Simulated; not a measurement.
## Offsets and T(E) for CaO/NaH

Is the second crystal in CaO/NaH a barrier for electrons, for holes, or both? The lead is CaO rock salt(001) and the layer set into it NaH rock salt(001), on a common net of side 3.422 Å (+0.2 % and +0.0 % against typed lattice constants near PBE's). Layer spacings come from each crystal relaxed along the normal on that net, and the joins take the mean spacing. The first steps treat the bulk crystals alone. r2SCAN has lattice constants of its own, so the true strain differs.

Calculated with an electronic-structure code; r2SCAN DFT, plane waves, PAW files, in the first sound run; inputs show where later runs differ.

This is a report of a sequence of runs, with most program output left out.

## 1. Set-up

Symmetry: Fm-3m, No. 225, cubic system. The conventional cell has a = 4.840 Å, b = 4.840 Å, c = 4.840 Å, α = 90.00°, β = 90.00°, γ = 90.00°. H has 6 Na at 2.42 Å nearest. Nearest to Na lie 6 H at 2.42 Å. Farther neighbours are not listed.

## 2. Relaxing along the normal, strain -0.0001, crystal NaH rock salt(001)

The crystal is held to the common net and relaxed along the normal.

input.yaml

```yaml
crystal:
  lattice:
    - [3.422, 0.0, 0.0]
    - [0.0, 3.422, 0.0]
    - [0.0, 0.0, 4.8403928327]
  atoms:
    - { symbol: H, position: [0.0, 0.0, 0.0] }
    - { symbol: Na, position: [0.5, 0.5, 0.0] }
    - { symbol: H, position: [0.5, 0.5, 0.5] }
    - { symbol: Na, position: [0.0, 0.0, 0.5] }
kpoints:
  mp_grid: { grid: [8, 8, 6] }
scf:
  occupations: { method: fixed }
  max_iter: 120
hamiltonian:
  xc: r2scan
output: {}
relax:
  f_tol: 0.01
  max_steps: 40
  cell: { fix: [a, b, angles] }
```

Started as:

```
$ dft run input.yaml --threads 4 --pin off --max-ram 10240MiB --backend cpu --events-out ev --progress --plain --runs-dir out
```

It took 5.3 s on 4 threads of Arm Neoverse V1, shared host; peak memory 0.46 GiB.

The steps of the relaxation:

```
step  energy less that of the first step (eV)  largest force component (eV/Å)  pressure (GPa)  volume (Å³)
   1                                   0.0000                          0.0000           -0.65        56.68
   2                                  -0.0015                          0.0000           -0.43        56.15
   3                                  -0.0017                          0.0000           -0.32        55.88
  4*                                  -0.0016                          0.0000           -0.32        55.88
```

Relaxation steps marked * repeat the geometry before them on a plane-wave basis chosen anew for their cell, so energy and pressure can jump there.

Forces are held to the 32 operations that the run works with; a distortion that breaks them can't arise in this run.

```
     cell as run  before  after  change
           a (Å)   3.422  3.422  +0.0 %
           b (Å)   3.422  3.422  +0.0 %
           c (Å)   4.840  4.772  -1.4 %
volume (Å³/atom)   14.17  13.97  -1.4 %
```

The relaxed structure:

```xyz
4
Lattice="3.4220 0.0000 0.0000 0.0000 3.4220 0.0000 0.0000 0.0000 4.7721" Properties=species:S:1:pos:R:3 pbc="T T T"
H     0.0000    0.0000    0.0000
Na    1.7110    1.7110    0.0000
H     1.7110    1.7110    2.3861
Na    0.0000    0.0000    2.3861
```

This step gave:

* free energy: -3010.2710 eV
* Fermi energy: 0.5572 eV
* pressure: -0.3185 GPa

## 3. Band edges, strain -0.0001, crystal NaH rock salt(001)

The band edges of this cell are searched, off the mesh as well.

Changes to input.yaml since step 2:

```diff
@@ -4,3 +4,3 @@
     - [0.0, 3.422, 0.0]
-    - [0.0, 0.0, 4.8403928327]
+    - [0.0, 0.0, 4.7721379458]
   atoms:
@@ -12,2 +12,3 @@
   mp_grid: { grid: [8, 8, 6] }
+  band_path: { path: [VBM, CBM], npoints: 24 }
 scf:
@@ -17,6 +18,7 @@
   xc: r2scan
-output: {}
-relax:
-  f_tol: 0.01
-  max_steps: 40
-  cell: { fix: [a, b, angles] }
+output:
+  eigenvalues: true
+checkpoint:
+  write: NaH.run
+  compress: false
+  write_wavefunctions: false
```

Wall time 4.3 s (4 threads); peak memory 0.41 GiB.

Numbers from this step:

```
gap on the k-mesh   : 4.371 eV
gap on path         : 4.369 eV, by band count; negative where bands overlap
edge places on path : 0, 0.9254 1/A along the path
```

Electronic bands along the path, in eV, zero at the Fermi level (highest filled level under fixed occupations); v1 is the highest filled band, c1 the lowest empty one:

```
  point     v2     v1    c1    c2     c3
    VBM  -2.41   0.00  6.57  6.76   8.44
halfway  -1.75  -0.48  5.18  6.45   8.53
    CBM  -0.86  -0.86  4.37  4.37  11.74
```

The searched edges give 4.37 eV, against 4.37 eV on the mesh.

## 4. Relaxing along the normal, strain 0.002, crystal CaO rock salt(001)

System of this step: CaO. It takes space group I4/mmm (No. 139, tetragonal). The conventional cell has a = 3.422 Å, b = 3.422 Å, c = 4.823 Å, α = 90.00°, β = 90.00°, γ = 90.00°. Nearest to O lie 6 Ca at 2.41 to 2.42 Å. Ca has 6 O at 2.41 to 2.42 Å nearest. Farther neighbours and most contacts between anions are not listed.

input.yaml

```yaml
crystal:
  lattice:
    - [3.422, 0.0, 0.0]
    - [0.0, 3.422, 0.0]
    - [0.0, 0.0, 4.8233928327]
  atoms:
    - { symbol: O, position: [0.0, 0.0, 0.0] }
    - { symbol: Ca, position: [0.5, 0.5, 0.0] }
    - { symbol: O, position: [0.5, 0.5, 0.5] }
    - { symbol: Ca, position: [0.0, 0.0, 0.5] }
kpoints:
  mp_grid: { grid: [8, 8, 6] }
scf:
  occupations: { method: fixed }
  max_iter: 120
hamiltonian:
  xc: r2scan
output: {}
relax:
  f_tol: 0.01
  max_steps: 40
  cell: { fix: [a, b, angles] }
```

Run time: 7.9 s. Hardware: 4 threads; peak memory 0.48 GiB.

Relaxation path:

```
step  energy less that of the first step (eV)  largest force component (eV/Å)  pressure (GPa)  volume (Å³)
   1                                   0.0000                          0.0000           -2.71        56.48
   2                                  -0.0046                          0.0000           -1.69        55.97
   3                                  -0.0047                          0.0000           -1.51        55.88
  4*                                  -0.0045                          0.0000           -1.50        55.88
```

Relaxation steps marked * repeat the geometry before them on a plane-wave basis chosen anew for their cell, so energy and pressure can jump there.

Forces are held to the 32 operations that the run works with; a distortion that breaks them can't arise in this run.

```
conventional cell, symmetrised  before  after  change
                         a (Å)   3.422  3.422  +0.0 %
                         b (Å)   3.422  3.422  +0.0 %
                         c (Å)   4.823  4.772  -1.1 %
              volume (Å³/atom)   14.12  13.97  -1.1 %
```

Final coordinates:

```cif
data_structure
_symmetry_space_group_name_H-M 'P 1'
_symmetry_Int_Tables_number 1
_cell_length_a 3.4220
_cell_length_b 3.4220
_cell_length_c 4.7718
_cell_angle_alpha 90.000
_cell_angle_beta 90.000
_cell_angle_gamma 90.000
_cell_volume 55.88
loop_
_atom_site_label
_atom_site_type_symbol
_atom_site_fract_x
_atom_site_fract_y
_atom_site_fract_z
_atom_site_occupancy
O1 O 0.00000 0.00000 0.00000 1
Ca2 Ca 0.50000 0.50000 0.00000 1
O3 O 0.50000 0.50000 0.50000 1
Ca4 Ca 0.00000 0.00000 0.50000 1
```

This step gave:

```yaml
free_energy: -4788.1811 eV
fermi_energy: 7.303 eV
pressure: -1.504 GPa
```

## 5. Band edges, strain 0.002, crystal CaO rock salt(001)

The band edges of the next crystal.

Changes to input.yaml since step 4:

```diff
@@ -4,3 +4,3 @@
     - [0.0, 3.422, 0.0]
-    - [0.0, 0.0, 4.8233928327]
+    - [0.0, 0.0, 4.7717688425]
   atoms:
@@ -12,2 +12,3 @@
   mp_grid: { grid: [8, 8, 6] }
+  band_path: { path: [VBM, CBM], npoints: 24 }
 scf:
@@ -17,6 +18,7 @@
   xc: r2scan
-output: {}
-relax:
-  f_tol: 0.01
-  max_steps: 40
-  cell: { fix: [a, b, angles] }
+output:
+  eigenvalues: true
+checkpoint:
+  write: CaO.run
+  compress: false
+  write_wavefunctions: false
```

The job ended after 4.9 s (4 threads; peak memory 0.43 GiB; 18 s of CPU time).

Numbers from this step:

```
gap on the k-mesh   : 4.148 eV
gap on path         : 4.148 eV, by band count; negative where bands overlap
edge places on path : 0, 0 1/A along the path
```

Levels at VBM (eV): -1.27, -0.42, -0.42, -0.03, -0.03, 0.00, 4.15, 5.35, 6.78, 6.78.

The searched edges give 4.15 eV, as on the mesh.

## 6. T(E) of the stack, stack CaO 8 / NaH 2, barrier thickness 4.77 Å

This step: r2SCAN DFT, plane waves, PAW files; ballistic transmission by layer matching, the first crystal as both leads.

System of this step: CaO (8) / NaH (2). The cell holds 20 atoms: 8 O, 8 Ca, 2 H and 2 Na. Cell: a = 3.422 Å, b = 3.422 Å, c = 23.859 Å, α = 90.0°, β = 90.0°, γ = 90.0°. Regions: 0: CaO, 16 atoms (8 O and 8 Ca); 1: NaH, 4 atoms (2 H and 2 Na). The structure's axis is c.

The layer is set into the first crystal, whose middle serves as both leads. T(E) is solved over a window about the lead's gap, at the wavevectors (0, 0).

input.yaml

```yaml
crystal:
  lattice:
    - [3.422, 0.0, 0.0]
    - [0.0, 3.422, 0.0]
    - [0.0, 0.0, 23.8592133158]
  atoms:
    - { symbol: O, position: [0.0, 0.0, 0.0] }
    - { symbol: Ca, position: [0.5, 0.5, 0.0] }
    - { symbol: O, position: [0.5, 0.5, 0.099998453] }
    - { symbol: Ca, position: [0.0, 0.0, 0.099998453] }
    - { symbol: O, position: [0.0, 0.0, 0.199996906] }
    - { symbol: Ca, position: [0.5, 0.5, 0.199996906] }
    - { symbol: O, position: [0.5, 0.5, 0.299995359] }
    - { symbol: Ca, position: [0.0, 0.0, 0.299995359] }
    - { symbol: O, position: [0.0, 0.0, 0.399993812] }
    - { symbol: Ca, position: [0.5, 0.5, 0.399993812] }
    - { symbol: O, position: [0.5, 0.5, 0.499992265] }
    - { symbol: Ca, position: [0.0, 0.0, 0.499992265] }
    - { symbol: O, position: [0.0, 0.0, 0.599990718] }
    - { symbol: Ca, position: [0.5, 0.5, 0.599990718] }
    - { symbol: O, position: [0.5, 0.5, 0.699989171] }
    - { symbol: Ca, position: [0.0, 0.0, 0.699989171] }
    - { symbol: H, position: [0.0, 0.0, 0.7999914915] }
    - { symbol: Na, position: [0.5, 0.5, 0.7999914915] }
    - { symbol: H, position: [0.5, 0.5, 0.8999976795] }
    - { symbol: Na, position: [0.0, 0.0, 0.8999976795] }
kpoints:
  mp_grid: { grid: [8, 8, 1] }
scf:
  occupations: { method: fixed }
  max_iter: 120
hamiltonian:
  xc: r2scan
output:
  eigenvalues: true
  transmission:
    leads: [[6, 8]]
    kpoints: [[0.0, 0.0]]
    e_range: [-1.5, 6.1]
    de: 0.1
  write_potential: true
  write_density: true
  volumetric_format: npy
```

The job ended after 22 s (4 threads; peak memory 1.5 GiB; 86 s of CPU time).

This step gave:

```
free energy                                     : -22162.7110 eV
Fermi energy                                    : 5.972 eV
gap on the k-mesh                               : 4.212 eV
potential step in the lower lead                : 1.5 meV
slowest decay in the lead, at its filling level : 0.3249 Å⁻¹
```

One spin. Transmission, mean over the listed wavevectors against energy, zero at the highest filled level on the SCF mesh:

energy (eV), transmission, mean over the listed wavevectors and a bar:
```
    -1.50      0.082 ##
    -1.20      0.090 ###
    -1.00      0.207 ######
    -0.70      0.406 ############
    -0.50      0.566 #################
    -0.20      0.829 #########################
     0.00      0.965 #############################
     0.10      0.000 
     0.30      0.000 
     0.60      0.000 
     0.90      0.000 
     1.10      0.000 
     1.40      0.000 
     1.60      0.000 
     1.90      0.000 
     2.20      0.000 
     2.40      0.000 
     2.70      0.000 
     3.00      0.000 
     3.20      0.000 
     3.50      0.000 
     3.70      0.000 
     4.00      0.000 
     4.30      0.000 
     4.50      0.000 
     4.80      0.000 
     5.10      0.000 
     5.30      0.000 
     5.60      0.923 ############################
     5.80      0.976 ##############################
     6.10      0.990 ##############################
```

Lower lead, k parallel (0, 0); values up to 1.5 1/Å, a degenerate pair printed once or twice; energies at which all values exceed this have no row. Im kz of the slowest decaying states against energy, zero at the highest filled level on the SCF mesh:

```
energy (eV)  decay 1 (Å⁻¹)  decay 2 (Å⁻¹)  decay 3 (Å⁻¹)  decay 4 (Å⁻¹)
     -1.500          0.886           1.32              -              -
     -1.000          0.252          0.748           1.27              -
     -0.500          0.381          0.425           1.21           1.49
      0.000          0.149          0.450          0.776           1.15
      0.500          0.202          0.484          0.496          0.895
      1.000          0.265          0.529          0.576          0.957
      1.500          0.301          0.553          0.617          0.932
      2.000          0.322          0.571          0.633          0.845
      2.500          0.332          0.584          0.634          0.745
      3.000          0.332          0.592          0.625          0.627
      3.500          0.323          0.476          0.597          0.606
      4.000          0.231          0.301          0.578          0.599
      4.500          0.262          0.540          0.598          0.843
      5.000          0.186          0.492          0.593          0.754
      5.500          0.430          0.586          0.661           1.02
      6.000          0.346          0.569          0.575           1.01
```

Lower lead, k parallel (0, 0). The Re kz of states that move upwards by energy, zero at the highest filled level on the SCF mesh:

```
energy (eV)  channel 1 (Å⁻¹)  channel 2 (Å⁻¹)  channel 3 (Å⁻¹)
      -1.50           -0.549             1.04                -
      -1.20           -0.438                -                -
      -1.00           -0.379                -                -
      -0.70           -0.296                -                -
      -0.50           -0.240                -                -
      -0.20           -0.398           -0.398           -0.144
       0.00         -0.00954                -                -
       0.10                -                -                -
       0.30                -                -                -
       0.60                -                -                -
       0.90                -                -                -
       1.10                -                -                -
       1.40                -                -                -
       1.60                -                -                -
       1.90                -                -                -
       2.20                -                -                -
       2.40                -                -                -
       2.70                -                -                -
       3.00                -                -                -
       3.20                -                -                -
       3.50                -                -                -
       3.70                -                -                -
       4.00                -                -                -
       4.30            -1.08                -                -
       4.50           -0.958                -                -
       4.80           -0.823                -                -
       5.10           -0.713                -                -
       5.30           -0.647                -                -
       5.60           -0.553            0.177                -
       5.80           -0.492            0.249                -
       6.10           -0.400            0.343                -
```

At the listed wavevectors the lead's channels close after +0.00 eV and open again at +4.20 eV (grid energies). At +4.40 eV, 0.2 eV over the upper of these grid energies, the mean transmission is 9.7e-6, and at -0.20 eV it is 0.83. In the worse lead the potential repeats within 1.5 meV, which the program lets pass.

(Part 1 of 3 ends here.)

[Logs are printed without paths, hosts, clocks, repeated set-up lines and the standing remarks that a program may print on its own settings, such as how far it seeks lower states.]

[Hosts, paths, dates, database ids (printed as entryN), source tags and the programs' standing remarks are cut or masked in the printed files.]
